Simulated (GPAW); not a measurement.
# Settings that the conductance of a C chain with an O atom bridging one bond needs, part 3 of 3

Aim: the cheapest settings that leave the conductance of a C chain with an O atom bridging one bond unchanged.

GPAW 26.7.0; GPAW LCAO, PAW setups; Landauer transmission from Green's functions with principal layers (ASE), zero bias.

So far, transmission at the Fermi level (one spin): step 2 (the reference run) 0.441; step 13 (grid spacing 0.3 Å) 0.457; step 14 (grid spacing 0.26 Å) 0.442; step 15 (grid spacing 0.22 Å) 0.442; step 19 (smearing 0.01 eV) 0.447.

### Step 20. Varying the smearing: width = 0.03 (continued)

Not self-consistent under bias; the bias window is split evenly. Current through one cell, from the zero-bias transmission against bias:

```
bias (V)  current through one cell, from the zero-bias transmission (μA)
   0.100                                                            3.46
   0.200                                                            6.92
   0.500                                                            17.3
   1.000                                                            34.8
   1.500                                                            52.5
   2.000                                                            70.7
```

The conductance, 0.446 G₀, lies 1.3 % above that of the base run.

### Step 21. Smearing: width = 0.2

run.py reads:

```python
import json
import numpy as np
from ase import Atoms
from ase.transport.calculators import TransportCalculator
from gpaw import GPAW, FermiDirac
from gpaw.lcao.tools import get_lcao_hamiltonian
from scipy.linalg import eigh

# The junction with lead layers at both ends, along the third cell vector
device = Atoms(
    ['C', 'C', 'C', 'C', 'C', 'C', 'O', 'C', 'C', 'C', 'C', 'C', 'C'],
    positions=[
        [4.50000, 4.50000, 0.64000],
        [4.50000, 4.50000, 1.92000],
        [4.50000, 4.50000, 3.20000],
        [4.50000, 4.50000, 4.48000],
        [4.50000, 4.50000, 5.76000],
        [4.50000, 4.50000, 7.04000],
        [5.40613, 4.50000, 7.78000],
        [4.50000, 4.50000, 8.52000],
        [4.50000, 4.50000, 9.80000],
        [4.50000, 4.50000, 11.08000],
        [4.50000, 4.50000, 12.36000],
        [4.50000, 4.50000, 13.64000],
        [4.50000, 4.50000, 14.92000]],
    cell=[[9.0, 0.0, 0.0], [0.0, 9.0, 0.0], [0.0, 0.0, 15.56]],
    pbc=True)

# One principal layer of the lead: the first 4 atoms of the device
lead = Atoms(
    ['C', 'C', 'C', 'C'],
    positions=[
        [4.50000, 4.50000, 0.64000],
        [4.50000, 4.50000, 1.92000],
        [4.50000, 4.50000, 3.20000],
        [4.50000, 4.50000, 4.48000]],
    cell=[[9.0, 0.0, 0.0], [0.0, 9.0, 0.0], [0.0, 0.0, 5.12]],
    pbc=True)

settings = dict(mode='lcao', basis='dzp', xc='PBE', h=0.18,
                occupations=FermiDirac(0.2), maxiter=250,
                mixer=dict(beta=0.1, nmaxold=8, weight=100.0),
                convergence=dict(density=0.0001))
energies = np.arange(-2, 2 + 1e-9, 0.05)
eta = 0.0001
n1, n2 = 1, 1
# k and -k transmit alike, so half of the mesh across the current serves
mesh = [(i, j) for i in range(n1) for j in range(n2) if (i, j) <= (-i % n1, -j % n2)]
weights = np.array([1 if (i, j) == (-i % n1, -j % n2) else 2 for i, j in mesh]) / (n1 * n2)

# [... helper functions left out ...]
fermi_lead = ground_state(lead, (1, 1, 22), 'lead.txt')
fermi_device = ground_state(device, (1, 1, 5), 'device.txt')
# [... loop over the mesh left out, but for ...]
        # Shift the lead onto the potential of the device's first layer
        shift = ((H[:, 0, 0] - H0[:, 0, 0]) / S0[0, 0]).real.mean()
# [...]
kT = 8.617333e-5 * 200
bias = [0.1, 0.2, 0.5, 1.0, 1.5, 2.0]
# [... integrals and printing left out ...]
```

On the command line:

```
$ OMP_NUM_THREADS=1 OPENBLAS_NUM_THREADS=1 python run.py
```

The job ended after 24 s (1 thread of Arm Neoverse V2, shared host; peak memory 0.75 GiB).

One spin. The transmission, zone mean by energy, zero at the Fermi level:

| energy (eV) | transmission, zone mean |
| --- | --- |
| -2.000 | 0.652 |
| -1.800 | 0.641 |
| -1.600 | 0.627 |
| -1.400 | 0.610 |
| -1.200 | 0.590 |
| -1.000 | 0.567 |
| -0.800 | 0.541 |
| -0.600 | 0.513 |
| -0.400 | 0.485 |
| -0.200 | 0.457 |
| 0.000 | 0.431 |
| 0.200 | 0.408 |
| 0.400 | 0.389 |
| 0.600 | 0.376 |
| 0.800 | 0.368 |
| 1.000 | 0.366 |
| 1.200 | 0.370 |
| 1.400 | 0.381 |
| 1.600 | 0.398 |
| 1.800 | 0.421 |
| 2.000 | 0.451 |

The conductance, 0.431 G₀, lies 2.2 % below that of the base run.

### Step 22. Smearing: width = 0.4

run.py: that of step 21 with these lines changed.

```diff
@@ -40,3 +40,3 @@
 settings = dict(mode='lcao', basis='dzp', xc='PBE', h=0.18,
-                occupations=FermiDirac(0.2), maxiter=250,
+                occupations=FermiDirac(0.4), maxiter=250,
                 mixer=dict(beta=0.1, nmaxold=8, weight=100.0),
```

The job ended after 24 s (1 thread; peak memory 0.75 GiB).

One spin. Transmission, zone mean against energy, zero at the Fermi level:

```
energy (eV)  transmission, zone mean
      -2.00                    0.650
      -1.85                    0.641
      -1.70                    0.631
      -1.60                    0.623
      -1.45                    0.609
      -1.30                    0.594
      -1.15                    0.577
      -1.05                    0.565
      -0.90                    0.545
      -0.75                    0.524
      -0.60                    0.503
      -0.50                    0.489
      -0.35                    0.467
      -0.20                    0.447
      -0.05                    0.428
       0.00                    0.422
       0.05                    0.416
       0.20                    0.400
       0.35                    0.387
       0.50                    0.376
       0.60                    0.371
       0.75                    0.365
       0.90                    0.363
       1.05                    0.364
       1.15                    0.366
       1.30                    0.373
       1.45                    0.384
       1.60                    0.398
       1.70                    0.409
       1.85                    0.429
       2.00                    0.452
```

The conductance, 0.422 G₀, lies 4.3 % below that of the base run.

### Step 23. Convergence in the smearing

This step: convergence of the conductance (GPAW 26.7.0).

Table of conductance by smearing:

```csv
smearing (eV),conductance (G₀)
0.010,0.447
0.030,0.446
0.100,0.441
0.200,0.431
0.400,0.422
```

### Step 24. What came out

| Property | Result |
| --- | --- |
| conductance at the base settings | 0.441 G₀ |
| range over the lead periods between scatterer and principal layer (0 to 6) | 0.437 to 0.442 G₀ |
| range over the energy step (0.0125 to 0.2 eV) | 0.441 to 0.441 G₀ |
| range over the grid spacing (0.14 to 0.3 Å) | 0.441 to 0.457 G₀ |
| range over the smearing (0.01 to 0.4 eV) | 0.422 to 0.447 G₀ |

**Reading.** At the base settings the conductance, averaged at 200 K, is 0.441 G₀. In the lead periods between scatterer and principal layer, no value tried moves the conductance by 3 %. In the energy step, no value tried moves the conductance by 3 %. In the grid spacing, 0.26 Å already gives the conductance within 3 % of the finest value tried; currents at finite bias may need more. The smearing of the SCF moves the conductance between 0.422 and 0.447 G₀; a narrow width also needs more k-points. Over the ranges tried, the smearing moves it most, counted as a ratio. The geometry was built from estimated bond lengths and not relaxed, so the numbers describe this model structure. An evenly spaced straight chain is an idealisation: free chains tend to dimerise, zigzag or, where a band edge lies near the Fermi level, turn magnetic. The currents use the zero-bias T(E) throughout, which holds only while the bias is small against the distance to the nearest feature.

[Logs are printed without paths, hosts, clocks, repeated set-up lines and the standing remarks that a program may print on its own settings, such as how far it seeks lower states.]

[Hosts, paths, dates, database ids (printed as entryN), source tags and the programs' standing remarks are cut or masked in the printed files.]
